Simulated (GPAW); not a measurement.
# KZnF3 (Pm-3m): the Zn K absorption edge, part 2 of 3

What does one-electron theory with a core hole give for the Zn K edge of KZnF3 (Pm-3m)?

GPAW 26.7.0; X-ray absorption from dipole matrix elements to empty bands, plane-wave PAW RPBE.

So far. Step 2 (The field without a hole): The mesh shows a gap of 4.01 eV, so the hole is first treated in a charged cell, without the excited electron. Step 3 (Spectrum without a core hole, Zn atom 1): Main maxima below 30 eV (height): 5.8 eV (0.72), 10.8 eV (3.15), 18.4 eV (1.15) and 23.8 eV (1.16). A K edge sees empty p states on the absorber.

### 5. Spectrum with FCH, Zn atom 1

The holes are 7.0 Å apart. In GPAW the data set carries the hole's charge, so charge=0 means a charged cell and charge=-1 a neutral one. The excited electron is left out and a uniform background balances the charge. After the field has converged, empty bands are computed with the density fixed and the dipole matrix elements are summed.

Contents of xas.py:

```python
import numpy as np
from ase import Atoms
from ase.parallel import parprint, paropen
from gpaw import GPAW, PW, FermiDirac, Mixer, MixerDif, setup_paths
from gpaw.test import gen
setup_paths.insert(0, '.')
gen('Zn', name='fch1s', xcname='RPBE', corehole=(1, 0, 1), write_xml=True)
from gpaw.mpi import world
world.barrier()

atoms = Atoms('Zn4K4F12',
    cell=[[4.05, 4.05, 4.05],
     [-4.05, 4.05, -4.05],
     [-4.05, -4.05, 4.05]],
    scaled_positions=[[0.5, 0, 0],
     [0.5, 0.5, 0.5],
     [0, 0, 0.5],
     [0, 0.5, 0],
     [0, 0, 0],
     [0, 0.5, 0.5],
     [0.5, 0, 0.5],
     [0.5, 0.5, 0],
     [0.25, 0.75, 0],
     [0.25, 0.25, 0.5],
     [0.75, 0.75, 0.5],
     [0.75, 0.25, 0],
     [0.5, 0.25, 0.25],
     [0.5, 0.75, 0.75],
     [0, 0.25, 0.75],
     [0, 0.75, 0.25],
     [0.25, 0, 0.75],
     [0.25, 0.5, 0.25],
     [0.75, 0, 0.25],
     [0.75, 0.5, 0.75]],
    pbc=True)
atoms.calc = calc = GPAW(legacy_gpaw=True, mode=PW(500), xc='RPBE', setups={0: 'fch1s'},
    kpts={'size': (3, 3, 3), 'gamma': True}, occupations=FermiDirac(0.02),
    charge=0, mixer=Mixer(0.1, 5, 50), maxiter=150,
    convergence={'density': 0.0001}, txt='scf.txt')
energy = atoms.get_potential_energy() + calc.get_reference_energy()
ef = calc.get_fermi_level()
out = dict(energy=energy, fermi=ef, forces=atoms.get_forces().tolist())
parprint(f'all-electron energy {energy:.4f} eV, Fermi level {ef:.4f} eV')
ev = np.array([[calc.get_eigenvalues(k, s) for k in range(len(calc.get_ibz_k_points()))] for s in range(calc.get_number_of_spins())])
out['homo'], out['lumo'], out['counts'] = ev[ev < ef].max(), ev[ev > ef].min(), sorted(set((ev < ef).sum((0, 2)).tolist()))
out['filled'] = (ev[:, 0] < ef).sum(1).tolist()

from ase.units import Ha
from gpaw.xas import dipole_matrix_elements
nb = int(calc.get_number_of_electrons() / 2) + 161
top, nb = nb, nb + 8 + nb // 12
nscf = calc.fixed_density(kpts={'size': (4, 4, 4), 'gamma': True}, nbands=nb,
    convergence={'bands': top, 'eigenstates': 1e-5}, maxiter=60, txt='nscf.txt')
cell = atoms.cell.array
ops = [cell.T @ U.T @ np.linalg.inv(cell.T) for U in nscf.wfs.kd.symmetry.op_scc]
filled = [84]  # bands filled in the ground state, by spin
E = np.arange(-6, 34, 0.1)
fwhm = np.interp(E, [4, 25], [1.67, 3.5])
Y, X, zero, highest = 0, 0, 1e9, 1e9
for spin in range(nscf.get_number_of_spins()):
    wfs = nscf.wfs
    A = dipole_matrix_elements(wfs.setups[0])
    eps = np.zeros((wfs.kd.nibzkpts, nb))
    d = np.zeros((3, A.shape[1], wfs.kd.nibzkpts, nb), complex)
    for kpt in wfs.kpt_u:
        if kpt.s == spin and 0 in kpt.P_ani:
            eps[kpt.k] = kpt.eps_n * Ha
            d[:, :, kpt.k] = (kpt.weight * wfs.nspins / 2) ** 0.5 * np.inner(A, kpt.P_ani[0])
    world.sum(eps)
    world.sum(d)
    T = np.einsum('amkn,bmkn->abkn', d, d.conj()).real
    T = sum(np.einsum('ai,ijkn,bj->abkn', R, T, R) for R in ops) / len(ops)
    empty = np.ones_like(eps, bool) & (np.arange(nb) >= filled[spin])
    zero, highest = min(zero, eps[empty].min()), min(highest, eps[:, top - 1].min())
    lines = [(eps, T, empty)] if spin == 0 else lines + [(eps, T, empty)]
for eps, T, empty in lines:
    f = np.einsum('aakn->akn', T).reshape(3, -1)
    x = eps.ravel() - zero
    w = np.interp(x, E, fwhm) / 2.35482
    g = np.exp(-0.5 * ((E[:, None] - x) / w) ** 2) / (w * (2 * np.pi) ** 0.5)
    Y = Y + (f * empty.ravel()) @ g.T
    X = X + (f * ~empty.ravel()) @ g.T
out.update(E=E.round(2).tolist(), xas=Y.tolist(), xes=X.tolist(), zero=zero, valid=highest - zero, nk=len(eps), nb=nb)
for i in range(0, len(E), 10):
    parprint(f'{E[i]:7.2f}', *(f'{v:10.3e}' for v in Y[:, i]))
import json
with paropen('out.json', 'w') as f:
    json.dump(out, f)
```

Run with:

```
> OMP_NUM_THREADS=1 mpirun -n 4 gpaw python xas.py
```

Numbers of over 12 decimals in the logs are rounded to 6 here.

Output:

```text
Input parameters:
  convergence: {density: 0.0001}
  kpts: {gamma: True,
         size: (3, 3, 3)}
  maxiter: 150
  mixer: {backend: pulay,
          beta: 0.1,
          method: separate,
          nmaxold: 5,
          weight: 50}
  mode: {ecut: 500.0,
         name: pw}
  occupations: {fixmagmom: False,
                name: fermi-dirac,
                width: 0.02}
  setups: {0: fch1s}
  xc: RPBE

Initialize ...

[... PAW data sets ...]

Reference energy: -283912.047276  # eV

Spin-paired calculation

[... convergence settings ...]
Symmetries present (total): 12
  [... symmetry matrices ...]

27 k-points: 3 x 3 x 3 Monkhorst-Pack grid
6 k-points in the irreducible part of the Brillouin zone
       k-points in crystal coordinates                weights
   0:     0.00000000    0.00000000    0.00000000          1/27
   1:     0.00000000    0.33333333    0.00000000          6/27
   2:     0.00000000    0.33333333    0.33333333          2/27
   3:     0.33333333    0.00000000    0.00000000          6/27
   4:     0.33333333    0.33333333   -0.33333333          6/27
   5:     0.33333333    0.33333333    0.33333333          6/27

Wave functions: Plane wave expansion
  Cutoff energy: 500.000 eV
  Number of coefficients (min, max): 6739, 6819
  Pulay-stress correction: 0.000000 eV/Ang^3 (de/decut=0.000000)
  Using FFTW library
  Wavefunction extrapolation:
    Improved wavefunction reuse through dual PAW basis

Occupation numbers: Fermi-Dirac:
  width: 0.0200  # eV

Eigensolver
   Davidson(niter=2)

Densities:
  Coarse grid: 40*40*40 grid
  Fine grid: 80*80*80 grid
  Total Charge: 1.000000

Density mixing:
  Method: separate
  Backend: pulay
  Linear mixing parameter: 0.1
  old densities: 5
  Width of damping distribution: 1.1
  Damping of long wavelength oscillations: 50

[... Hamiltonian set-up ...]
Number of atoms: 20
Number of atomic orbitals: 104
Number of bands in calculation: 104
Number of valence electrons: 168
Bands to converge: occupied

... initialized

Initializing position-dependent things.

Density initialized from atomic densities
Creating initial wave functions:
  104 bands from LCAO basis set

               F         F
                F K       F
          F F  Zn   F    Zn
             F       K

       F    Zn F
        K       F K
          F    Zn

Atomic positions and initial magnetic moments

Positions:
   0 Zn     2.025000    2.025000    2.025000    ( 0.0000,  0.0000,  0.0000)
   1 Zn    -2.025000    2.025000    2.025000    ( 0.0000,  0.0000,  0.0000)
   2 Zn    -2.025000   -2.025000    2.025000    ( 0.0000,  0.0000,  0.0000)
   3 Zn    -2.025000    2.025000   -2.025000    ( 0.0000,  0.0000,  0.0000)
   4 K      0.000000    0.000000    0.000000    ( 0.0000,  0.0000,  0.0000)
   5 K     -4.050000    0.000000    0.000000    ( 0.0000,  0.0000,  0.0000)
   6 K      0.000000    0.000000    4.050000    ( 0.0000,  0.0000,  0.0000)
[...]
17 F     -2.025000    2.025000    0.000000    ( 0.0000,  0.0000,  0.0000)
  18 F      2.025000    2.025000    4.050000    ( 0.0000,  0.0000,  0.0000)
  19 F     -2.025000    2.025000    4.050000    ( 0.0000,  0.0000,  0.0000)

Unit cell:
           periodic     x           y           z      points  spacing
  1. axis:    yes    4.050000    4.050000    4.050000    40     0.1432
  2. axis:    yes   -4.050000    4.050000   -4.050000    40     0.1432
  3. axis:    yes   -4.050000   -4.050000    4.050000    40     0.1432

  Lengths:   7.014806   7.014806   7.014806
  Angles:  109.471221 109.471221 109.471221

Effective grid spacing dv^(1/3) = 0.1607

iter:   1   -93.275145
iter:   2   -90.145257   -0.94  -1.20
iter:   3   -86.542825   -0.70  -1.29
iter:   4   -87.143764   -1.00  -1.53
iter:   5   -86.628036   -1.79  -1.80
iter:   6   -86.593084   -2.99  -2.34
iter:   7   -86.585707c  -3.44  -2.62
iter:   8   -86.589231c  -3.59  -2.97
iter:   9   -86.588217c  -3.34  -2.98
iter:  10   -86.585785c  -4.41  -3.09
iter:  11   -86.585594c  -5.08  -3.64
iter:  12   -86.585652c  -5.58  -3.73
iter:  13   -86.585534c  -5.49  -3.76
iter:  14   -86.585522c  -5.75  -4.11c
iter:  15   -86.585517c  -6.30  -4.28c
iter:  16   -86.585515c  -7.31  -4.48c
iter:  17   -86.585516c  -7.63c -4.68c

Converged after 17 iterations.

Dipole moment: (-0.000000, -0.000000, -0.000000) |e|*Ang

Energy contributions relative to reference atoms: (reference = -283912.047276)

Kinetic:       +146.710184
Potential:     -137.795165
External:        +0.000000
XC:             -95.737615
Entropy (-ST):   -0.000000
Local:           +0.237079
SIC:             +0.000000
--------------------------
Free energy:    -86.585516
Extrapolated:   -86.585516

Showing only first 2 kpts
 Kpt  Band  Eigenvalues  Occupancy
  0    82      1.37958    2.00000
  0    83      2.30428    2.00000
  0    84      5.06032    0.00000
  0    85      8.70585    0.00000

  1    82      1.17315    2.00000
  1    83      1.94424    2.00000
  1    84      5.77566    0.00000
[...]
Fermi level: 3.36726

Gap: 2.756 eV
Transition (v -> c):
  (s=0, k=0, n=83, [0.00, 0.00, 0.00]) -> (s=0, k=0, n=84, [0.00, 0.00, 0.00])
No difference between direct/indirect transitions

Forces in eV/Ang:
  0 Zn    0.00000    0.00000    0.00000
  1 Zn    0.00000   -0.00000   -0.00000
  2 Zn   -0.00000   -0.00000    0.00000
  3 Zn    0.00000    0.00000    0.00000
  4 K     0.00000    0.00000    0.00000
  5 K     0.00000   -0.00000   -0.00000
  6 K     0.00000    0.00000    0.00000
[...]
17 F     0.00000   -0.00000   -0.00000
 18 F    -0.00000   -0.00000   -1.73785
 19 F    -0.00000    0.00000    0.00000
Scalar-relativistic atomic RPBE calculation for Zn (Zinc, Z=30)
Core hole in 1s state (1s occupation: 1.0)
600 radial gridpoints.
|------------------------------------------------|
|------------------------------------------------|
[... the atom generator's iteration count ...]

Energy contributions:
-------------------------
Kinetic:    +1458.154052
XC:           -62.811949
Potential:  -2834.713251
-------------------------
Total:      -1439.371148

state      eigenvalue         ekin         rmax
-----------------------------------------------
1s^1.0 :  -363.130042   458.964491        0.033
2s^2.0 :   -45.688289    90.166389        0.185
2p^6.0 :   -40.583128    89.041499        0.147
3s^2.0 :    -5.605705    20.198876        0.571
3p^6.0 :    -3.925908    18.224182        0.568
3d^10.0:    -1.019599    13.067600        0.533
4s^2.0 :    -0.586877     2.094471        1.878
4p^0.0 :    -0.332357     1.249820        2.323
-----------------------------------------------
(units: Bohr and Hartree)

Generating PAW setup
Kinetic energy of the core from tauc = 1336.052860880402
Cutoffs:
rc(s)=2.430
rc(p)=2.400
rc(d)=2.230
rc(vbar)=2.260
rc(comp)=2.200
rc(nct)=2.430

Kinetic energy of the core states: 1323.289106
Charge: 1.0
Core electrons: 17.0
Valence electrons: 12.0
Pseudo-core charge: 0.061728
Shape function alpha=2.066
Pseudo-electron charge 3.405764
state    eigenvalue         norm
--------------------------------
4s(2) :    -0.586877     1.197892
*s    :     0.413123
4p(0) :    -0.332357     1.020449
*p    :     0.667643
3d(10):    -1.019599     0.094825
*d    :    -0.019599
--------------------------------

Diagonalizing with gridspacing h=0.050

state   all-electron     PAW
-------------------------------
4s:      -0.586877    -0.587153
4p:      -0.332357    -0.332553
3d:      -1.019599    -1.020054
*f:                   -0.019837
-------------------------------
all-electron energy -283998.6328 eV, Fermi level 3.3673 eV
[...]
31.00  7.450e-08  7.450e-08  7.450e-08
  32.00  8.648e-08  8.648e-08  8.648e-08
  33.00  9.455e-08  9.455e-08  9.455e-08
```

Elapsed: 5.7 min, on 4 MPI ranks of Arm Neoverse V2, shared host; peak memory 0.61 GiB; 23 min of CPU time.

The Zn K spectrum, Zn atom 1, full core hole (charged cell) (energy from the lowest empty level; intensity scaled to a mean of 1 over the first 20 eV):

```tsv
E (eV)	intensity
-2.0	0.00
-1.4	0.00
-0.8	0.00
-0.2	0.00
0.4	0.00
1.0	0.00
1.6	0.02
2.2	0.08
2.8	0.21
3.4	0.38
4.0	0.65
4.6	1.15
5.2	1.81
5.8	2.20
6.4	2.02
7.0	1.62
7.6	1.54
8.2	1.86
8.8	2.31
9.4	2.60
10.0	2.49
10.6	2.01
11.2	1.44
11.8	1.03
12.4	0.80
13.0	0.67
13.6	0.56
14.2	0.45
14.8	0.35
15.4	0.28
16.0	0.28
16.6	0.37
17.2	0.53
17.8	0.72
18.4	0.85
19.0	0.89
19.6	0.85
20.2	0.76
20.8	0.67
21.4	0.61
22.0	0.61
22.6	0.67
23.2	0.75
23.8	0.82
24.4	0.85
25.0	0.82
25.6	0.74
26.2	0.63
26.8	0.53
27.4	0.44
28.0	0.38
28.6	0.35
29.2	0.34
29.8	0.34
30.4	0.35
31.0	0.38
31.6	0.42
```

Main maxima below 30 eV (height): 5.8 eV (2.20), 9.6 eV (2.61), 19.0 eV (0.89) and 24.4 eV (0.85). 

The hole costs E(hole) − E(ground) = 9687.81 eV, and the lowest empty level of the hole cell on the spectrum's mesh lies at 5.06 eV, which puts the zero at 9692.87 eV. One term is added: -30.96 eV, since the hole is spin-paired here and a spin-polarised one costs that much less in the free atom (computed apart). The photon energy is then 9661.91 eV. The tabulated edge of the element is 9659 eV. The functional and the charged cell's background leave an error of a few eV in such absolute values.

### 6. Spectrum with HCH, Zn atom 1

The holes are 7.0 Å apart. The data set carries half a charge, which charge=0 leaves uncompensated but for the background. Half a hole is Slater's transition state, a compromise that weakens the attraction. After the field has converged, empty bands are computed with the density fixed and the dipole matrix elements are summed.

Changed against the first core-hole run: core hole from full to half.

xas.py: that of step 5 with these lines changed.

```diff
@@ -6,3 +6,3 @@
 setup_paths.insert(0, '.')
-gen('Zn', name='fch1s', xcname='RPBE', corehole=(1, 0, 1), write_xml=True)
+gen('Zn', name='hch1s', xcname='RPBE', corehole=(1, 0, 0.5), write_xml=True)
 from gpaw.mpi import world
@@ -35,3 +35,3 @@
     pbc=True)
-atoms.calc = calc = GPAW(legacy_gpaw=True, mode=PW(500), xc='RPBE', setups={0: 'fch1s'},
+atoms.calc = calc = GPAW(legacy_gpaw=True, mode=PW(500), xc='RPBE', setups={0: 'hch1s'},
     kpts={'size': (3, 3, 3), 'gamma': True}, occupations=FermiDirac(0.02),
```

Output:

```text
Input parameters:
  convergence: {density: 0.0001}
  kpts: {gamma: True,
         size: (3, 3, 3)}
  maxiter: 150
  mixer: {backend: pulay,
          beta: 0.1,
          method: separate,
          nmaxold: 5,
          weight: 50}
  mode: {ecut: 500.0,
         name: pw}
  occupations: {fixmagmom: False,
                name: fermi-dirac,
                width: 0.02}
  setups: {0: hch1s}
  xc: RPBE

Initialize ...

[...]
*d    :     0.328559
--------------------------------

Diagonalizing with gridspacing h=0.050

state   all-electron     PAW
-------------------------------
4s:      -0.389502    -0.389718
4p:      -0.171654    -0.171783
3d:      -0.671441    -0.671942
*f:                    0.028407
-------------------------------
all-electron energy -288886.5048 eV, Fermi level 3.7199 eV
[...]
32.00  1.005e-07  1.005e-07  1.005e-07
  33.00  1.062e-07  1.062e-07  1.062e-07
[key lines of the parts left out:]
Converged after 15 iterations.
Dipole moment: (-0.000000, -0.000000, -0.000000) |e|*Ang
Free energy:    -79.580746
Fermi level: 3.71991
```

Run time: 5.6 min. Hardware: 4 MPI ranks; peak memory 0.6 GiB; 23 min of CPU time.

```tsv
E (eV)	first run	this run
-2.0	0.00	0.00
-1.0	0.00	0.00
0.0	0.00	0.00
1.0	0.00	0.02
2.0	0.05	0.08
3.0	0.26	0.21
4.0	0.65	0.42
5.0	1.59	0.96
6.0	2.20	1.24
7.0	1.62	1.04
8.0	1.72	1.44
9.0	2.44	2.48
10.0	2.49	2.99
11.0	1.62	2.35
12.0	0.94	1.41
13.0	0.67	0.88
14.0	0.49	0.58
15.0	0.32	0.36
16.0	0.28	0.39
17.0	0.47	0.68
18.0	0.77	0.97
19.0	0.89	0.97
20.0	0.79	0.79
21.0	0.64	0.67
22.0	0.61	0.72
23.0	0.72	0.89
24.0	0.84	0.99
25.0	0.82	0.90
26.0	0.67	0.70
27.0	0.50	0.52
28.0	0.38	0.42
29.0	0.34	0.38
30.0	0.34	0.40
31.0	0.38	0.46
32.0	0.44	0.53
```

The scaled spectrum changes by 29 % r.m.s. The highest intensity below 24 eV goes from 9.6 eV (2.61) to 10.0 eV (2.99).

### 7. Supercell without a hole, the energy reference

The cell and mesh change for the next run, so it gets a reference energy of its own.

Contents of scf.py:

```python
import numpy as np
from ase import Atoms
from ase.parallel import parprint, paropen
from gpaw import GPAW, PW, FermiDirac, Mixer, MixerDif, setup_paths
from gpaw.test import gen
setup_paths.insert(0, '.')
gen('Zn', name='nch1s', xcname='RPBE', corehole=(1, 0, 0), write_xml=True)
from gpaw.mpi import world
world.barrier()

atoms = Atoms('Zn2K2F6',
    cell=[[4.05, 0, 4.05],
     [0, 4.05, 4.05],
     [-4.05, 0, 4.05]],
    scaled_positions=[[0.25, 0.5, 0.75],
     [0.75, 0.5, 0.25],
     [0, 0, 0],
     [0.5, 0, 0.5],
     [0.5, 0, 0],
     [0, 0, 0.5],
     [0, 0.5, 0],
     [0.5, 0.5, 0.5],
     [0, 0.5, 0.5],
     [0.5, 0.5, 0]],
    pbc=True)
atoms.calc = calc = GPAW(legacy_gpaw=True, mode=PW(500), xc='RPBE', setups={0: 'nch1s'},
    kpts={'size': (5, 5, 5), 'gamma': True}, occupations=FermiDirac(0.02),
    charge=0, mixer=Mixer(0.1, 5, 50), maxiter=150,
    convergence={'density': 0.0001}, txt='scf.txt')
energy = atoms.get_potential_energy() + calc.get_reference_energy()
ef = calc.get_fermi_level()
out = dict(energy=energy, fermi=ef, forces=atoms.get_forces().tolist())
parprint(f'all-electron energy {energy:.4f} eV, Fermi level {ef:.4f} eV')
ev = np.array([[calc.get_eigenvalues(k, s) for k in range(len(calc.get_ibz_k_points()))] for s in range(calc.get_number_of_spins())])
out['homo'], out['lumo'], out['counts'] = ev[ev < ef].max(), ev[ev > ef].min(), sorted(set((ev < ef).sum((0, 2)).tolist()))
out['filled'] = (ev[:, 0] < ef).sum(1).tolist()
import json
with paropen('out.json', 'w') as f:
    json.dump(out, f)
```

Run with:

```
> OMP_NUM_THREADS=1 mpirun -n 4 gpaw python scf.py
```

Output:

```text
Input parameters:
  convergence: {density: 0.0001}
  kpts: {gamma: True,
         size: (5, 5, 5)}
  maxiter: 150
  mixer: {backend: pulay,
          beta: 0.1,
          method: separate,
          nmaxold: 5,
          weight: 50}
  mode: {ecut: 500.0,
         name: pw}
  occupations: {fixmagmom: False,
                name: fermi-dirac,
                width: 0.02}
  setups: {0: nch1s}
  xc: RPBE

Initialize ...

[...]
*s    :     0.783843
4p(0) :    -0.040984     1.006771
*p    :     0.959016
3d(10):    -0.370361     0.153052
*d    :     0.629639
--------------------------------

Diagonalizing with gridspacing h=0.050

state   all-electron     PAW
-------------------------------
4s:      -0.216157    -0.216323
4p:      -0.040984    -0.041009
3d:      -0.370361    -0.371074
*f:                    0.071175
-------------------------------
all-electron energy -146843.2350 eV, Fermi level 3.7063 eV
[key lines of the parts left out:]
Converged after 26 iterations.
Dipole moment: (0.000000, -0.000000, -0.000000) |e|*Ang
Free energy:    -37.297278
Fermi level: 3.70632
```

Run time: 24 s. Hardware: 4 MPI ranks; peak memory 0.22 GiB; 96 s of CPU time.

Reference energy: -146843.235 eV with the cores included.

(Continued in part 3 of 3.)

[Banner, clock and machine lines of the logs are left out without a mark of their own.]

[Logs are printed without paths, hosts, clocks, repeated set-up lines and the standing remarks that a program may print on its own settings, such as how far it seeks lower states.]

[Hosts, paths, dates, database ids (printed as entryN), source tags and the programs' standing remarks are cut or masked in the printed files.]

[Lists of maxima count a maximum above −3 eV only where it reaches 4 % of the highest in the window and stands out from its surroundings by 2 % of it (1.5 % where it reaches 55 %); shoulders and weaker maxima are passed over, and of the rest the first, up to two pre-edge ones and the few strongest are named.]
